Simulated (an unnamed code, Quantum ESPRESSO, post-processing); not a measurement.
# Calculated records

```xyz
16
Lattice="2.708 0.000 0.000 0.000 2.708 0.000 0.000 0.000 32.225" Properties=species:S:1:pos:R:3 pbc="T T T" subject="vacuum gap of 3.5 Å between two Rh(100) faces: ballistic transmission" method="plane-wave DFT, PBE, GBRV ultrasoft pseudopotentials (and 2 further levels or steps)" program="Quantum ESPRESSO 7.5, the unnamed code and post-processing" settings_of_one_run="cutoff 40 Ry, smearing, Marzari-Vanderbilt smearing, smearing width 0.01 Ry, SCF threshold 1.00e-7 Ry, gbrv-pbe-1.5 potentials, 9×9×1 k-mesh, mpi ranks 4, pools 4, omp threads 1" notes="The program’s warnings: large negative density. The geometry is as built, not relaxed, and the leads are short." conductance_by_pwcond_in_doubt="0.561 G₀" conductance_by_dft="0.704 G₀"
Rh    0.000    0.000    0.000
Rh    1.354    1.354    1.915
Rh    0.000    0.000    3.830
Rh    1.354    1.354    5.745
Rh    0.000    0.000    7.660
Rh    1.354    1.354    9.575
Rh    0.000    0.000   11.490
Rh    1.354    1.354   13.405
Rh    0.000    0.000   16.905
Rh    1.354    1.354   18.820
Rh    0.000    0.000   20.735
Rh    1.354    1.354   22.650
Rh    0.000    0.000   24.565
Rh    1.354    1.354   26.480
Rh    0.000    0.000   28.395
Rh    1.354    1.354   30.310
```

Wall times in the study that this comes from, which may hold more runs than are used here (PBE, Rh, 16 atoms), on shared hosts:

| program | run | k-mesh | cutoff | hardware | wall time |
| --- | --- | --- | --- | --- | --- |
| unnamed code | SCF and transmission | 9×9×1 | 420 eV | 4 threads of Arm Neoverse V2 | 15 s |

Each time is that of one step. Some steps read the files of earlier runs, which need not all be listed here.

[Logs are printed without paths, hosts, clocks, repeated set-up lines and the standing remarks that a program may print on its own settings, such as how far it seeks lower states.]

[Hosts, paths, dates, database ids (printed as entryN), source tags and the programs' standing remarks are cut or masked in the printed files.]

[Maps of the electrostatic potential energy from the unnamed code leave out the sawtooth potential of an applied field or a dipole correction, so their vacuum need not be flat; planar profiles and work functions include it.]
